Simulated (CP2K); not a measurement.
**Core excitations of methoxypyrazine**

Wanted: line positions and strengths at the O K edge of methoxypyrazine.

Program: CP2K 2026.2. Level of theory: linear-response TDDFT with core-valence separation, all-electron GAPW. Results are calculated unless marked as measured.

## (1) Starting point

Bond lengths: C1–O2 1.424 Å, O2–C3 1.379 Å, C3–C4 1.389 Å, C4–N5 1.357 Å, N5–C6 1.352 Å, C6–C7 1.386 Å, C3–N8 1.353 Å, C7–N8 1.354 Å, C1–H9 1.096 Å, C1–H10 1.094 Å, C1–H11 1.096 Å, C4–H12 1.084 Å, C6–H13 1.084 Å, C7–H14 1.084 Å. Angles: C1–O2–C3 113.0°, O2–C1–H9 111.3°, O2–C1–H10 107.7°, O2–C1–H11 111.3°, H9–C1–H10 107.7°, H9–C1–H11 111.1°, H10–C1–H11 107.7°, O2–C3–C4 117.4°, O2–C3–N8 120.4°, C4–C3–N8 122.1°, C3–C4–N5 122.8°, C3–C4–H12 121.2°, N5–C4–H12 116.0°, C4–N5–C6 114.9°.

## (2) Relaxing the start structure

The start structure is a rough guess, built from the bonding pattern.

Contents of run.inp:

```
&GLOBAL
  PROJECT mol
  RUN_TYPE GEO_OPT
  PRINT_LEVEL LOW
  PREFERRED_DIAG_LIBRARY SCALAPACK
&END GLOBAL
&MOTION
  &GEO_OPT
    OPTIMIZER BFGS
    MAX_ITER 60
    MAX_FORCE 6.0E-4
    MAX_DR 6.0E-3
    RMS_DR 3.0E-3
  &END GEO_OPT
&END MOTION
&FORCE_EVAL
  &DFT
    BASIS_SET_FILE_NAME BASIS_MOLOPT_UZH
    POTENTIAL_FILE_NAME POTENTIAL_UZH
    CHARGE 0
    &MGRID
      CUTOFF 320
      REL_CUTOFF 40
    &END MGRID
    &SCF
      EPS_SCF 1.0E-6
      MAX_SCF 60
    &END SCF
    &XC
      &XC_FUNCTIONAL PBE
      &END XC_FUNCTIONAL
    &END XC
  &END DFT
  &SUBSYS
    &CELL
      ABC 14 14 14
      PERIODIC XYZ
    &END CELL
    &TOPOLOGY
      &CENTER_COORDINATES
      &END CENTER_COORDINATES
    &END TOPOLOGY
    &COORD
      C    -2.421300    0.447600   -0.072500
      O    -1.599200   -0.705300   -0.222600
      C    -0.254900   -0.428200   -0.090600
      C     0.633000   -1.488300   -0.220400
      N     1.976800   -1.338000   -0.110600
      C     2.389800   -0.074700    0.135700
      C     1.504600    0.984300    0.265500
      N     0.163800    0.834400    0.155900
      H    -2.318700    0.881200    0.928300
      H    -3.462300    0.131900   -0.192400
      H    -2.208100    1.191300   -0.848300
      H     0.281200   -2.494100   -0.417900
      H     3.460700    0.066800    0.227000
      H     1.854700    1.991100    0.463000
    &END COORD
    &KIND C
      BASIS_SET TZV2P-MOLOPT-PBE-GTH-q4
      POTENTIAL GTH-PBE-q4
    &END KIND
    &KIND O
      BASIS_SET TZV2P-MOLOPT-PBE-GTH-q6
      POTENTIAL GTH-PBE-q6
    &END KIND
    &KIND N
      BASIS_SET TZV2P-MOLOPT-PBE-GTH-q5
      POTENTIAL GTH-PBE-q5
    &END KIND
    &KIND H
      BASIS_SET TZV2P-MOLOPT-PBE-GTH-q1
      POTENTIAL GTH-PBE-q1
    &END KIND
  &END SUBSYS
&END FORCE_EVAL
```

On the command line:

```sh
> OMP_NUM_THREADS=2 cp2k.psmp -i run.inp -o run.out
```

Numbers of over 12 decimals in the logs are rounded to 6 here.

What it wrote:

```text
 [... set-up and first SCF ...]
    20 DIIS/Diag.  0.39E-06    2.6     0.00000073       -67.8901452435 -1.51E-12
  *** SCF run converged in    20 steps ***
  Electronic density on regular grids:        -41.9999999937        0.0000000063
  Core density on regular grids:               41.9999999974       -0.0000000026
  Total charge density on r-space grids:        0.0000000037
  Total charge density g-space grids:           0.0000000037
  Overlap energy of the core charge distribution:               2.72785e-06
[...]
Total charge density on r-space grids:        0.0000000175
  Total charge density g-space grids:           0.0000000175
  Overlap energy of the core charge distribution:               2.45685e-06
  Self energy of the core charge distribution:               -166.333093
  Core Hamiltonian energy:                                     50.245735
  Hartree energy:                                              67.569452
  Exchange-correlation energy:                                -19.375748
  Total energy:                                               -67.893651
 ENERGY| Total FORCE_EVAL ( QS ) energy [hartree]            -67.893651
```

It took 14 min on 2 threads of Arm Neoverse N1, shared host; peak memory 1.6 GiB; 23 min of CPU time.

The optimisation converged. Bond lengths (Å): C1–O2 1.448, O2–C3 1.354, C3–C4 1.415, C3–N8 1.331, C4–N5 1.329, N5–C6 1.352, C6–C7 1.390, C7–N8 1.349, C–H 1.091 to 1.098.

## (3) O K edge, PBEh(45%), aug-cc-pVDZ

One atom of each bonding pattern is excited: O2 (bonded to 2 C).

Contents of run.inp:

```
&GLOBAL
  PROJECT mol
  RUN_TYPE ENERGY
  PRINT_LEVEL LOW
  PREFERRED_DIAG_LIBRARY SCALAPACK
&END GLOBAL
&FORCE_EVAL
  &DFT
    BASIS_SET_FILE_NAME EMSL_BASIS_SETS
    POTENTIAL_FILE_NAME POTENTIAL
    AUTO_BASIS RI_XAS MEDIUM
    CHARGE 0
    &MGRID
      CUTOFF 300
      REL_CUTOFF 50
      NGRIDS 5
    &END MGRID
    &QS
      METHOD GAPW
    &END QS
    &POISSON
      PERIODIC NONE
      PSOLVER WAVELET
    &END POISSON
    &SCF
      SCF_GUESS ATOMIC
      EPS_SCF 1.0E-07
      MAX_SCF 60
    &END SCF
    &XC
      &XC_FUNCTIONAL
        &HYB_GGA_XC_PBEH
          _BETA 0.45
        &END HYB_GGA_XC_PBEH
      &END XC_FUNCTIONAL
      &HF
        FRACTION 0.45
        &MEMORY
          MAX_MEMORY 4800
        &END MEMORY
      &END HF
    &END XC
    &XAS_TDP
      &DONOR_STATES
        DEFINE_EXCITED BY_INDEX
        ATOM_LIST 2
        STATE_TYPES 1s
        N_SEARCH 8
        LOCALIZE
      &END DONOR_STATES
      TAMM_DANCOFF T
      N_EXCITED 30
      GRID O 150 200
      &KERNEL
        RI_REGION 3
        &XC_FUNCTIONAL
          &HYB_GGA_XC_PBEH
            _BETA 0.45
          &END HYB_GGA_XC_PBEH
        &END XC_FUNCTIONAL
        &EXACT_EXCHANGE
          FRACTION 0.45
        &END EXACT_EXCHANGE
      &END KERNEL
    &END XAS_TDP
    &LOCALIZE
    &END LOCALIZE
  &END DFT
  &SUBSYS
    &CELL
      ABC 15 15 15
      PERIODIC NONE
    &END CELL
    &TOPOLOGY
      &CENTER_COORDINATES
      &END CENTER_COORDINATES
    &END TOPOLOGY
    &COORD
      C    -2.454680    0.478115   -0.048009
      O    -1.568406   -0.654984   -0.210721
      C    -0.243215   -0.404265   -0.091269
      C     0.632477   -1.507533   -0.222237
      N     1.948984   -1.355866   -0.119288
      C     2.398610   -0.102285    0.116076
      C     1.527935    0.974280    0.242458
      N     0.189784    0.833276    0.139748
      H    -2.333373    0.924307    0.947475
      H    -3.460804    0.066985   -0.170626
      H    -2.249750    1.242904   -0.808124
      H     0.236817   -2.507742   -0.410231
      H     3.477887    0.028332    0.203147
      H     1.897733    1.984476    0.431601
    &END COORD
    &KIND C
      BASIS_SET aug-cc-pVDZ
      POTENTIAL ALL
    &END KIND
    &KIND O
      BASIS_SET aug-cc-pVDZ
      POTENTIAL ALL
    &END KIND
    &KIND N
      BASIS_SET aug-cc-pVDZ
      POTENTIAL ALL
    &END KIND
    &KIND H
      BASIS_SET aug-cc-pVDZ
      POTENTIAL ALL
    &END KIND
  &END SUBSYS
&END FORCE_EVAL
```

What it wrote:

```text
[banner, memory and clock lines left out]
 [... set-up lines ...]
 [... banner ...]
 TOTAL NUMBERS AND MAXIMUM NUMBERS
  Total number of            - Atomic kinds:                                   4
                             - Atoms:                                         14
                             - Shell sets:                                    94
                             - Shells:                                       102
                             - Primitive Cartesian functions:                178
                             - Cartesian basis functions:                    254
                             - Spherical basis functions:                    238
  Maximum angular momentum of the orbital basis functions:                     2
 SCF PARAMETERS         Density guess:                                    ATOMIC
                        max_scf:                                              60
                        max_scf_history:                                       0
                        max_diis:                                              4
                        eps_scf:                                        1.00E-07
                        eps_scf_history:                                0.00E+00
                        eps_diis:                                       1.00E-01
                        eps_eigval:                                     1.00E-05
                        level_shift [a.u.]:                             0.000000
                        Mixing method:                           DIRECT_P_MIXING
                        No outer SCF
 Extrapolation method: initial_guess
 Number of electrons:                                                         58
 Number of occupied orbitals:                                                 29
 Number of molecular orbitals:                                                29
 Number of orbital functions:                                                238
 Number of independent orbital functions:                                    238
 SCF WAVEFUNCTION OPTIMIZATION
  Step     Update method      Time    Convergence         Total energy    Change
     1 P_Mix/Diag. 0.40E+00   46.3     1.52042850      -380.8946576000 -3.81E+02
     2 P_Mix/Diag. 0.40E+00    8.2     0.84605904      -379.6427381480  1.25E+00
     3 P_Mix/Diag. 0.40E+00    8.2     0.43241963      -379.0722571406  5.70E-01
     4 P_Mix/Diag. 0.40E+00    8.1     0.22226005      -378.7980962537  2.74E-01
     5 P_Mix/Diag. 0.40E+00    8.1     0.11178822      -378.6589358074  1.39E-01
     6 P_Mix/Diag. 0.40E+00    8.1     0.06321735      -378.5848560650  7.41E-02
     7 DIIS/Diag.  0.25E-02    8.2     0.06341015      -378.5439188535  4.09E-02
     8 DIIS/Diag.  0.44E-03    8.1     0.00017605      -378.4878078662  5.61E-02
     9 DIIS/Diag.  0.47E-03    8.3     0.00078189      -378.4878074952  3.71E-07
    10 DIIS/Diag.  0.33E-03    8.2     0.00031803      -378.4878087448 -1.25E-06
    11 DIIS/Diag.  0.15E-03    8.2     0.00011744      -378.4878089043 -1.60E-07
    12 DIIS/Diag.  0.23E-04    8.0     0.00001979      -378.4878089357 -3.14E-08
    13 DIIS/Diag.  0.98E-05    8.1     0.00000900      -378.4878089361 -4.09E-10
    14 DIIS/Diag.  0.41E-05    8.2     0.00000257      -378.4878089362 -7.34E-11
    15 DIIS/Diag.  0.94E-06    8.2     0.00000074      -378.4878089362 -1.00E-11
    16 DIIS/Diag.  0.57E-06    8.1     0.00000050      -378.4878089362 -1.65E-12
    17 DIIS/Diag.  0.26E-06    8.1     0.00000013      -378.4878089362 -3.98E-13
    18 DIIS/Diag.  0.12E-06    8.2     0.00000008      -378.4878089362 -3.41E-13
  *** SCF run converged in    18 steps ***
  Electronic density on regular grids:        -43.0838420086       14.9161579914
  Core density on regular grids:               58.0000000000       -0.0000000000
  Hard and soft densities (Lebedev):         -288.7475054553     -273.8313469821
  Total Rho_soft + Rho1_hard - Rho1_soft      -58.0000004818
  Total charge density (r-space):              -0.0000004818
  Total Rho_soft + Rho0_soft (g-space):        -0.0000005693
  Overlap energy of the core charge distribution:               8.537e-06
  Self energy of the core charge distribution:               -322.535851
  Core Hamiltonian energy:                                    -55.165541
  Hartree energy:                                             117.012514
  Exchange-correlation energy:                                -11.852095
  Hartree-Fock Exchange energy:                               -22.242209
  GAPW| Exc from hard and soft atomic rho1:                   -17.220073
  GAPW| local Eh = 1 center integrals:                        -66.484563
  Total energy:                                              -378.487809
  !===========================================================================!
  !                              XAS TDP                                      !
  !    Starting TDDFPT driven X-rays absorption spectroscopy calculations     !
  !===========================================================================!
  # Create and initialize the XAS_TDP environment
 LOCALIZE| The spread relative to a set of orbitals is computed
 LOCALIZE| Orbitals to be localized: Those with index between          1 and        8
 LOCALIZE| Spread defined by the Berry phase operator
 LOCALIZE| Optimal unitary transformation generated by Jacobi algorithm
  XAS_TDP| Reference calculation: Restricted Closed-Shell Kohn-Sham
  XAS_TDP| Tamm-Dancoff Approximation (TDA): On
  XAS_TDP| Transition Dipole Representation: VELOCITY
  XAS_TDP| EPS_PGF_XAS: 1.0E-05 (= EPS_PGF_ORB)
  XAS_TDP| EPS_FILTER: 1.0E-10
  XAS_TDP| Radial Grid(s) Info: Kind,  na,  nr
                                   O, 150, 200
  XAS_TDP| RI Region's Radius:  3.00 Ang
  XAS_TDP| XC Kernel Functional(s) used for the kernel:
 [... set-up lines ...]
  XAS_TDP| Exact Exchange Kernel: Yes
  EXACT_EXCHANGE| Scale: 0.450
  EXACT_EXCHANGE| Potential : Coulomb
  EXACT_EXCHANGE| EPS_SCREENING: 1.0E-08
  XAS_TDP| Overlap matrix occupation:  1.00
  # Localizing core orbitals for better identification
    Spread Functional     sum_in -w_i ln(|z_in|^2)    sum_in w_i(1-|z_in|^2)
                          sum_in w_i(1-|z_in|^2)/n
    Initial Spread (Berry) :                 0.7004549445        0.6999309666
                                             0.0874913708
    Localization by iterative Jacobi rotation
    Localization  for spin   1 converged in      2 iterations
    Spread Functional     sum_in -w_i ln(|z_in|^2)    sum_in w_i(1-|z_in|^2)
                          sum_in w_i(1-|z_in|^2)/n
    Total Spread (Berry) :                   0.6874525787        0.6869503437
                                             0.0858687930
  # Diagonalize localized MOs wrt the KS matrix in the subspace of each excited
    atom for better donor state identification.
  # Assign the relevant subset of the    8  lowest energy MOs to excited atoms
                    Associated    Associated        Distance to   MO spread (Ang^2)
  Spin  MO index    atom index     atom kind    MO center (Ang)   -w_i ln(|z_ij|^2)
     1         1             2             O          1.098E-04           1.498E-02
  # Integrating the xc kernel on the atomic grids ...
      Excited atom, natoms in RI_REGION:
                 2                    9
  # Computing the RI 3-center Coulomb integrals ...
  # Computing the RI 3-center Exchange integrals for batch    1(/   1) of 1 atoms of kind: O
  # Start of calculations for donor state of type 1s for atom   2 of kind O
    The following localized MO(s) have been associated with the donor state(s)
    based on the overlap with the components of a minimal STO basis:
                                             Spin   MO index     overlap(sum)
                                                1          1          0.99533
    The next best overlap for spin 1 is 0.00000 for MO with index    1
    Mulliken population analysis retricted to the associated MO(s) yields:
                                                  Spin  MO index     charge
                                                     1         1      0.995
    Calculations done:
    First singlet XAS excitation energy (eV):                530.804604
  !===========================================================================!
  !     End of TDDFPT driven X-rays absorption spectroscopy calculations      !
  !===========================================================================!
 ENERGY| Total FORCE_EVAL ( QS ) energy [hartree]           -378.487809
```

The job ended after 3.3 min (2 threads; peak memory 3.2 GiB).

238 basis functions. The leading line of an atom is its first one with 35 % of the strongest within 2.5 eV of its lowest line over the strength cut. The first lines with a strength over 0.0015, states within 0.01 eV together:

```
              atom  energy (eV)  states  strength, one atom
O2 (bonded to 2 C)       530.80       1              0.0103
                         531.75       1              0.0025
                         532.27       1              0.0236
                         533.71       1              0.0031
                         534.01       1              0.0055
                         534.38       1              0.0069
                         534.72       1              0.0140
```

On this uncorrected scale the thresholds (GW2X ionisation energy less its shift, from the run below) lie at O2 534.4 eV; lines above them are discretised continuum.

Broadened with Gaussians of full width 0.5 eV, alike atoms added (oscillator strength per eV; rows of zeros left out):

```
E (eV)    sum
530.25  0.001
530.50  0.007
530.75  0.019
531.00  0.013
531.25  0.002
531.50  0.003
531.75  0.007
532.00  0.021
532.25  0.045
532.50  0.027
532.75  0.006
533.00  0.001
533.25  0.001
533.50  0.005
533.75  0.011
534.00  0.015
534.25  0.019
534.50  0.028
534.75  0.036
535.00  0.036
535.25  0.047
535.50  0.030
535.75  0.014
536.00  0.007
536.25  0.004
536.50  0.008
536.75  0.013
537.00  0.012
537.25  0.006
537.50  0.003
```

## (4) GW2X correction, O K edge

Changed: GW2X switched on. The orbitals of the earlier run with this functional and basis are copied in, so most of the SCF is skipped.

Changes to run.inp since step 3:

```diff
@@ -25,3 +25,3 @@
     &SCF
-      SCF_GUESS ATOMIC
+      SCF_GUESS RESTART
       EPS_SCF 1.0E-07
@@ -64,2 +64,4 @@
       &END KERNEL
+      &GW2X
+      &END GW2X
     &END XAS_TDP
```

What it wrote:

```text
 [... SCF ...]
 Total energy:                                              -378.487809
 [...]
  # Start of calculations for donor state of type 1s for atom   2 of kind O
    The following localized MO(s) have been associated with the donor state(s)
    based on the overlap with the components of a minimal STO basis:
                                             Spin   MO index     overlap(sum)
                                                1          1          0.99533
    The next best overlap for spin 1 is 0.00000 for MO with index    1
    Mulliken population analysis retricted to the associated MO(s) yields:
                                                  Spin  MO index     charge
                                                     1         1      0.995
    - GW2X correction for donor MO with spin  1 and MO index    1:
                             iteration                convergence (eV)
                                     1                       16.875127
                                     2                        4.877913
                                     3                        0.135466
                                     4                        0.000085
      Final GW2X shift for this donor MO (eV):   4.618980
    Calculations done:
    First singlet XAS excitation energy (eV):                535.423587
    Ionization potentials for XPS (GW2X):                    538.979604
  !===========================================================================!
  !     End of TDDFPT driven X-rays absorption spectroscopy calculations      !
  !===========================================================================!
 ENERGY| Total FORCE_EVAL ( QS ) energy [hartree]           -376.600562
```

Wall time 64 s (2 threads); peak memory 3.4 GiB; 1.9 min of CPU time.

The closing ENERGY line (-376.601 Ha) differs from the SCF total energy (-378.488 Ha); it is printed after the GW2X step and isn't used here.

Against PBEh(45%) in aug-cc-pVDZ, the leading line moves by +4.62 eV, to 535.42 eV.

```
atom  GW2X shift (eV)  core ionisation energy (eV)  leading line (eV)  term value (eV)
  O2             4.62                       538.98             535.42             3.56
```

## (5) Another basis, O K edge

Changed: basis from aug-cc-pVDZ to pc-2.

Changes to run.inp since step 3:

```diff
@@ -94,3 +94,3 @@
     &KIND C
-      BASIS_SET aug-cc-pVDZ
+      BASIS_SET pc-2
       POTENTIAL ALL
@@ -98,3 +98,3 @@
     &KIND O
-      BASIS_SET aug-cc-pVDZ
+      BASIS_SET pc-2
       POTENTIAL ALL
@@ -102,3 +102,3 @@
     &KIND N
-      BASIS_SET aug-cc-pVDZ
+      BASIS_SET pc-2
       POTENTIAL ALL
@@ -106,3 +106,3 @@
     &KIND H
-      BASIS_SET aug-cc-pVDZ
+      BASIS_SET pc-2
       POTENTIAL ALL
```

What it wrote:

```text
 [... SCF ...]
 Total energy:                                              -378.575547
 [...]
  # Start of calculations for donor state of type 1s for atom   2 of kind O
    The following localized MO(s) have been associated with the donor state(s)
    based on the overlap with the components of a minimal STO basis:
                                             Spin   MO index     overlap(sum)
                                                1          1          0.99912
    The next best overlap for spin 1 is 0.00000 for MO with index    1
    Mulliken population analysis retricted to the associated MO(s) yields:
                                                  Spin  MO index     charge
                                                     1         1      1.000
    Calculations done:
    First singlet XAS excitation energy (eV):                530.213592
  !===========================================================================!
  !     End of TDDFPT driven X-rays absorption spectroscopy calculations      !
  !===========================================================================!
 ENERGY| Total FORCE_EVAL ( QS ) energy [hartree]           -378.575547
```

The job ended after 4.4 min (2 threads; peak memory 5.5 GiB).

Against PBEh(45%) in aug-cc-pVDZ, the leading line moves by -0.59 eV, to 530.21 eV; the strength of O2's goes from 0.0103 to 0.0109.

```
              atom  energy (eV)  states  strength, one atom
O2 (bonded to 2 C)       530.21       1              0.0109
                         531.17       1              0.0026
                         531.80       1              0.0277
                         532.74       1              0.0019
```

(Part 1 of 2 ends here.)

[Banner, clock and machine lines of the logs are left out without a mark of their own.]

[Logs are printed without paths, hosts, clocks, repeated set-up lines and the standing remarks that a program may print on its own settings, such as how far it seeks lower states.]

[Hosts, paths, dates, database ids (printed as entryN), source tags and the programs' standing remarks are cut or masked in the printed files.]
